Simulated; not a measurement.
# How the conductance of TaC/SiC/TaC changes with thickness, part 3 of 3

Aim: the conductance of TaC/SiC/TaC junctions as the barrier thickens. Both electrodes are TaC rock salt(111); the barrier is SiC zinc blende(111) (whole bilayers). In the first transport cell, after relaxation, the nearest pair of electrode and barrier is C–C at 3.03 Å, at a slant, too long for a bond, at the lower face and C–Si at 1.86 Å, along the normal, at the upper one. A gap without bonds adds to the barrier. All share a net of side 3.168 Å, which strains the lower electrode by +0.0 % and the barrier by +2.3 %, against typed lattice constants near PBE's. The first steps treat the bulk electrodes alone.

PBE DFT, plane waves, PAW files (the session's first sound run).

So far, transmission at the Fermi level (a spin, zone mean): step 4 (transmission over a wide range of energy) 0.127; step 7 (38 atoms, atomic planes in the barrier 8, gap between the …) 0.0436; step 8 (42 atoms, atomic planes in the barrier 12, gap between the …) 0.00613; step 9 (44 atoms, atomic planes in the barrier 14, gap between the …) 0.00261; step 11 (48 atoms, atomic planes in the barrier 18, gap between the …) 5.1e-4.

**12. Side by side**

Times are for 4 threads of Arm Neoverse V2, shared host. The runs compared:

```csv
no.,gap between the electrodes (Å),junction conductance (S/m²),resistance-area product beyond the leads (Ω um²),time,memory (GiB)
1,7.21,3.48e14,0.001976,2.5 min,2.4
2,9.71,1.13e14,0.007983,2.7 min,2.6
3,12.21,3.90e13,0.02473,2.9 min,2.8
4,17.21,5.22e12,0.1907,3.5 min,3.1
5,19.71,2.18e12,0.4578,3.8 min,3.3
6,22.21,9.47e11,1.055,4.6 min,3.5
7,24.71,4.17e11,2.395,4.8 min,3.7
```

The runs together. The transmission, zone mean by energy, zero at the Fermi level:

```csv
energy (eV),7.21,9.71,12.21,19.71,22.21,24.71
-0.260,0.274,0.111,0.0324,0.00107,4.8e-4,2.6e-4
-0.223,0.287,0.108,0.0349,0.00114,5.0e-4,2.6e-4
-0.185,0.303,0.106,0.0388,0.00122,5.3e-4,2.7e-4
-0.147,0.317,0.112,0.0430,0.00133,5.7e-4,2.7e-4
-0.110,0.333,0.115,0.0417,0.00156,6.9e-4,3.2e-4
-0.072,0.358,0.122,0.0426,0.00195,8.7e-4,4.0e-4
-0.035,0.379,0.124,0.0432,0.00235,0.00105,4.8e-4
0.003,0.397,0.127,0.0436,0.00261,0.00115,5.1e-4
0.040,0.406,0.129,0.0443,0.00257,0.00108,4.6e-4
0.077,0.412,0.132,0.0454,0.00244,9.8e-4,3.9e-4
0.115,0.417,0.133,0.0475,0.00251,9.6e-4,3.7e-4
0.152,0.421,0.134,0.0471,0.00229,8.3e-4,3.0e-4
0.190,0.417,0.134,0.0468,0.00199,6.9e-4,2.4e-4
0.228,0.415,0.139,0.0492,0.00186,6.1e-4,2.0e-4
0.265,0.414,0.150,0.0548,0.00184,5.7e-4,1.8e-4
```

**13. Decay with thickness**

This step: Fit of the logarithm of the conductance against the barrier's thickness, from PBE DFT, plane waves, PAW files.

No new run: the logarithm is fitted against the thickness.

Numbers from this step:

| Item | Value |
| --- | --- |
| decay constant of the conductance | 0.38 Å⁻¹ |
| r.m.s. misfit of ln G | 0.13 |

From the end points alone, β = ln(3.48e+14 / 4.17e+11) / 17.50 Å = 6.73 / 17.50 Å = 0.38 Å⁻¹. One end point carries an error estimate of 64 %; a factor of 1.6 on it would move β by 0.03 Å⁻¹.

**14. A repeat with changed settings, 36 atoms: output.transmission.temperature = 77.0**

This step: PBE DFT, plane waves, PAW files; ballistic transmission by layer matching between semi-infinite leads; changed: output.transmission.temperature = 77.0.

System of this step: TaC/SiC/TaC. The cell holds 36 atoms: 19 C, 14 Ta and 3 Si. Its edges and angles: a = 3.168 Å, b = 3.168 Å, c = 59.398 Å, α = 90.0°, β = 90.0°, γ = 120.0°. Regions: left electrode, 15 atoms (8 C and 7 Ta); barrier, 6 atoms (3 C and 3 Si); right electrode, 15 atoms (8 C and 7 Ta). Vacuum lies along c.

It is meant to test how the leads' temperature enters. Where the input is shown as a difference, that is against the step before, not the twin.

Contents of input.yaml:

```yaml
crystal:
  lattice:
    - [3.168, 0.0, 0.0]
    - [-1.584, 2.7435684792, 0.0]
    - [0.0, 0.0, 59.3984300165]
  atoms:
    - { symbol: C, position: [0.66666667, 0.33333333, 0.1178482327] }
    - { symbol: Ta, position: [0.0, 0.0, 0.139583573] }
    - { symbol: C, position: [0.33333333, 0.66666667, 0.1613189134] }
    - { symbol: Ta, position: [0.66666667, 0.33333333, 0.1830542537] }
    - { symbol: C, position: [0.0, 0.0, 0.204789594] }
    - { symbol: Ta, position: [0.33333333, 0.66666667, 0.2265249344] }
    - { symbol: C, position: [0.66666667, 0.33333333, 0.2482602747] }
    - { symbol: Ta, position: [0.0, 0.0, 0.2699956151] }
[... 24 atom lines left out ...]
    - { symbol: Ta, position: [0.33333333, 0.66666667, 0.8169457463] }
    - { symbol: C, position: [0.66666667, 0.33333333, 0.8386810866] }
    - { symbol: Ta, position: [0.0, 0.0, 0.860416427] }
    - { symbol: C, position: [0.33333333, 0.66666667, 0.8821517673] }
kpoints:
  mp_grid: { grid: [12, 12, 1] }
scf:
  occupations: { method: fermi_dirac, width: 0.1 }
  max_iter: 150
hamiltonian:
  xc: pbe
output:
  transmission:
    kmesh: [12, 12]
    e_range: [-3, 3]
    de: 0.1
    leads: [[6, 8], [28, 30]]
    temperature: 77.0
  dos: { projected: true, e_range: [-6, 5], de: 0.05 }
  write_potential: true
  write_density: true
  volumetric_format: npy
```

Run with:

```console
$ dft run input.yaml --threads 4 --pin off --max-ram 12288MiB --backend cpu --events-out ev --progress --plain --runs-dir out
```

Wall time 2.5 min (4 threads of Arm Neoverse V2, shared host); peak memory 3 GiB.

This step gave:

```
free energy                                         : -145732.2858 eV
Fermi energy                                        : 11.63 eV
transmission at the Fermi level (a spin, zone mean) : 0.1269
channels of the lower lead                          : 1.208
channels of the upper lead                          : 1.208
potential step in the lower lead                    : 80.6 meV
potential step in the upper lead                    : 82.1 meV
```

One spin. The transmission, zone mean by energy, zero at the Fermi level:

energy (eV), transmission, zone mean and a bar:
```
    -3.00      0.186 #############################
    -2.80      0.191 ##############################
    -2.70      0.162 #########################
    -2.50      0.187 #############################
    -2.40      0.112 #################
    -2.10      0.058 #########
    -1.90      0.140 ######################
    -1.60      0.092 ##############
    -1.30      0.132 #####################
    -1.20      0.184 #############################
    -1.00      0.129 ####################
    -0.70      0.031 #####
    -0.40      0.059 #########
    -0.10      0.123 ###################
     0.00      0.127 ####################
     0.10      0.137 ######################
     0.40      0.185 #############################
     0.70      0.032 #####
     1.00      0.013 ##
     1.30      0.007 #
     1.60      0.003 
     1.90      0.002 
     2.10      0.016 ##
     2.40      0.058 #########
     2.70      0.023 ###
     3.00      0.075 ############
```

One spin. The open channels, zone mean by energy, zero at the Fermi level:

```csv
energy (eV),lower lead,upper lead
-3.00,0.833,0.833
-2.80,0.792,0.792
-2.60,0.625,0.625
-2.40,0.417,0.417
-2.20,0.333,0.417
-2.00,0.292,0.292
-1.80,0.458,0.458
-1.60,0.583,0.583
-1.30,0.861,0.778
-1.10,0.938,0.938
-0.90,0.938,0.938
-0.70,1.05,1.05
-0.50,1.17,1.17
-0.30,1.17,1.17
-0.10,1.21,1.21
0.00,1.21,1.21
0.10,1.38,1.38
0.30,1.46,1.42
0.50,1.33,1.33
0.70,1.56,1.56
0.90,1.68,1.68
1.10,1.85,1.85
1.30,1.97,1.97
1.60,1.81,1.81
1.80,1.97,1.97
2.00,2.26,2.26
2.20,2.39,2.39
2.40,2.43,2.51
2.60,2.37,2.37
2.80,2.35,2.35
3.00,2.15,2.19
```

Transmission over k1 and k2. At 0.0000 eV from the Fermi level.

Ten even steps from '0' (0.000) to '9' (0.750):
```
232002320000
024101420000
201200210200
000000000000
221009900122
334209990243
222100990012
000000000000
200201200210
000002410142
200002320023
320202320202
```
Columns: k1 (b1) from -0.5 to 0.417; rows upwards: k2 (b2) from -0.5 to 0.417.

Open channels of the lower lead over k1 and k2. At 0.0000 eV from the Fermi level.

Ten even steps from '0' (0.00) to '9' (3.00):
```
333663333333
333333333303
663333336633
363363633633
333336633333
333366966333
333333663333
333633636336
633663333336
330333333333
333333336633
333633333633
```
Columns: k1 (b1) from -0.5 to 0.417; rows upwards: k2 (b2) from -0.5 to 0.417.

Projected DOS an atom over height of the atomic layer and energy from the Fermi level. Layers: C Ta C Ta C Ta C Ta C Ta C Ta C Ta C SiC C Si C Si C Ta C Ta C Ta C Ta C Ta C Ta C Ta C; projections on atoms miss part of the total, and the computed bands can run out at the top of the range; a column is the mean of 3 neighbouring layers, the last of those left over.

Ten even steps from '_' (0.02 states/eV) to '@' (1.86 states/eV), each cell a mean:
```
--++--++::____==--++----
::==::==..____==--==::--
..--::--..____--::--..::
..::..--..____::..--....
..::..::..____::..::..::
..::..::______....::....
............__........::
--..........__....::..++
--......==____........++
--......++..--........--
::..__..--..--........==
..________....________::
..________----..______::
--....__..::::........==
....__..::::==....__..::
........::::::::........
--::::::--::..::::::--::
====--==++::::++----++::
--##**##--::..########..
::##@@##::::::==%%@@**..
..::..........::::..::__
__......______........__
```
Columns: height of the atomic layer (Å) from 8.29 to 51.8 (not evenly spaced); rows upwards: energy from the Fermi level (eV) from -6 to 2.95.

The temperature enters the conductance and not T(E) itself. This run's window or step doesn't suffice for the thermal average, so it gives no conductance.

**15. The same cell, other settings, 34 atoms: scf.algorithm = "direct_min" and basis.ecutwfc = "40.4 Ry"**

This step: PBE DFT, plane waves, PAW files; ballistic transmission by layer matching between semi-infinite leads; changed: scf.algorithm = "direct_min", basis.ecutwfc = "40.4 Ry".

System of this step: TaC/SiC/TaC. The cell holds 34 atoms: 18 C, 14 Ta and 2 Si. Cell: a = 3.168 Å, b = 3.168 Å, c = 56.898 Å, α = 90.0°, β = 90.0°, γ = 120.0°. Regions: left electrode, 15 atoms (8 C and 7 Ta); barrier, 4 atoms (2 C and 2 Si); right electrode, 15 atoms (8 C and 7 Ta). Vacuum lies along c.

This run repeats an earlier one, its twin (the conductance run, 4 atomic planes between the electrodes), with two settings changed (scf.algorithm, basis.ecutwfc; files written aside). It is meant to test whether the numerical route changes the result or only the time and whether the cutoff is converged. Where the input is shown as a difference, that is against the step before, not the twin.

Contents of input.yaml:

```yaml
crystal:
  lattice:
    - [3.168, 0.0, 0.0]
    - [-1.584, 2.7435684792, 0.0]
    - [0.0, 0.0, 56.898184407]
  atoms:
    - { symbol: C, position: [0.66666667, 0.33333333, 0.1230267727] }
    - { symbol: Ta, position: [0.0, 0.0, 0.1457172171] }
    - { symbol: C, position: [0.33333333, 0.66666667, 0.1684076616] }
    - { symbol: Ta, position: [0.66666667, 0.33333333, 0.191098106] }
    - { symbol: C, position: [0.0, 0.0, 0.2137885505] }
    - { symbol: Ta, position: [0.33333333, 0.66666667, 0.2364789949] }
    - { symbol: C, position: [0.66666667, 0.33333333, 0.2591694394] }
    - { symbol: Ta, position: [0.0, 0.0, 0.2818598838] }
[... 22 atom lines left out ...]
    - { symbol: Ta, position: [0.0, 0.0, 0.808901894] }
    - { symbol: C, position: [0.33333333, 0.66666667, 0.8315923384] }
    - { symbol: Ta, position: [0.66666667, 0.33333333, 0.8542827829] }
    - { symbol: C, position: [0.0, 0.0, 0.8769732273] }
kpoints:
  mp_grid: { grid: [12, 12, 1] }
scf:
  occupations: { method: fermi_dirac, width: 0.1 }
  max_iter: 150
  algorithm: direct_min
hamiltonian:
  xc: pbe
output:
  transmission:
    kmesh: [30, 30]
    e_range: [-0.26, 0.27]
    de: 0.0375
    leads: [[6, 8], [26, 28]]
basis:
  ecutwfc: "40.4 Ry"
```

Wall time 24 min (4 threads); peak memory 6 GiB.

Numbers from this step:

```
free energy                                         : -144845.2138 eV
Fermi energy                                        : 11.73 eV
transmission at the Fermi level (a spin, zone mean) : 0.3964
channels of the lower lead                          : 1.26
channels of the upper lead                          : 1.26
potential step in the lower lead                    : 80.2 meV
potential step in the upper lead                    : 19.4 meV
junction conductance                                : 3.48e14 S/m²
error estimates by source, in the log's order       : 0.1, 0, 2.6, 29.2, 2 %
resistance-area product beyond the leads            : 0.001978 Ω um²
```

One spin. Transmission, zone mean against energy, zero at the Fermi level:

```csv
energy (eV),"transmission, zone mean"
-0.260,0.273
-0.223,0.287
-0.185,0.303
-0.147,0.316
-0.110,0.332
-0.072,0.357
-0.035,0.379
0.003,0.396
0.040,0.405
0.077,0.412
0.115,0.417
0.152,0.421
0.190,0.417
0.228,0.415
0.265,0.414
```

One spin. Open channels, zone mean against energy, zero at the Fermi level:

```csv
energy (eV),lower lead,upper lead
-0.260,1.18,1.18
-0.223,1.21,1.19
-0.185,1.24,1.23
-0.147,1.23,1.24
-0.110,1.21,1.21
-0.072,1.23,1.23
-0.035,1.22,1.22
0.003,1.26,1.26
0.040,1.27,1.27
0.077,1.29,1.28
0.115,1.31,1.31
0.152,1.36,1.33
0.190,1.34,1.36
0.228,1.34,1.34
0.265,1.35,1.37
```

Transmission over k1 and k2. At 0.0025 eV from the Fermi level.

Values, 12 rows by 16 columns, each cell a mean:
```
0.618 0.655 0.716 0.659 0.199 0.403 0.738 0.692 0.637 0.587 0.247 0.150 0.289 0.245 0.138 0.415
0.579 0.747 0.799 0.753 0.361 0.118 0.466 0.756 0.774 0.722 0.468 0.162 0.086 0.020 0.061 0.184
0.300 0.548 0.636 0.554 0.346 0.028 0.030 0.304 0.543 0.662 0.583 0.293 0.271 0.149 0.083 0.354
0.393 0.224 0.148 0.108 0.112 0.131 0.098 0.140 0.182 0.122 0.088 0.131 0.285 0.378 0.069 0.176
0.589 0.763 0.489 0.125 0.010 0.206 0.606 0.621 0.533 0.175 0.012 0.127 0.597 0.761 0.501 0.429
0.619 0.696 0.779 0.546 0.200 0.231 0.589 0.772 0.798 0.620 0.269 0.183 0.516 0.781 0.709 0.625
0.604 0.621 0.739 0.743 0.392 0.076 0.262 0.585 0.740 0.645 0.501 0.093 0.189 0.574 0.784 0.679
0.400 0.239 0.456 0.681 0.313 0.029 0.009 0.178 0.416 0.476 0.351 0.078 0.010 0.095 0.432 0.665
0.249 0.143 0.105 0.300 0.128 0.202 0.290 0.311 0.226 0.025 0.027 0.137 0.265 0.302 0.273 0.173
0.342 0.274 0.029 0.153 0.259 0.512 0.765 0.753 0.639 0.348 0.033 0.137 0.539 0.729 0.779 0.657
0.410 0.083 0.065 0.135 0.095 0.121 0.482 0.687 0.742 0.777 0.457 0.178 0.537 0.811 0.730 0.665
0.605 0.444 0.309 0.347 0.219 0.312 0.450 0.625 0.621 0.649 0.603 0.293 0.261 0.630 0.600 0.625
```
Columns: k1 (b1) from -0.5 to 0.467; rows upwards: k2 (b2) from -0.5 to 0.467.

The conductance is 3.5e14 S/m² against 3.5e14 S/m² in the twin: no change within 1 %, at 10 times the CPU time.

**16. Summary of results**

| Item | Value |
| --- | --- |
| 1/G at 7.21 Å gap | 0.00287 Ω um² |
| 1/G at 24.7 Å gap | 2.40 Ω um² |
| decay constant β | 0.38 Å⁻¹ |

**Reading.** A fit of ln G against d gives β = 0.38 Å⁻¹, and step by step the slopes are 0.45, 0.42, 0.40, 0.35, 0.33 and 0.33 Å⁻¹. They differ by more than a fifth, so the fit is an average; how much of this is a real bend and how much error of the runs wasn't traced. A transmission of 0.13 across 9.7 Å is too high for tunnelling deep in a gap, so the spacer works as a low barrier at best. The program's largest error estimate on these conductances is 89 %, from the leads' potential steps, in the run that gave 5.2e12 S/m². In 6 of these 7 runs a lead's potential steps by more than 25 meV, which the program flags as too much. No spin-orbit coupling, phonons, disorder or image charges enter; the interfaces are ordered, one cell wide and lattice-matched by strain. Semilocal gaps are too small, which can bring a band edge of the barrier nearer to the Fermi level than it is.

[Logs are printed without paths, hosts, clocks, repeated set-up lines and the standing remarks that a program may print on its own settings, such as how far it seeks lower states.]

[Hosts, paths, dates, database ids (printed as entryN), source tags and the programs' standing remarks are cut or masked in the printed files.]
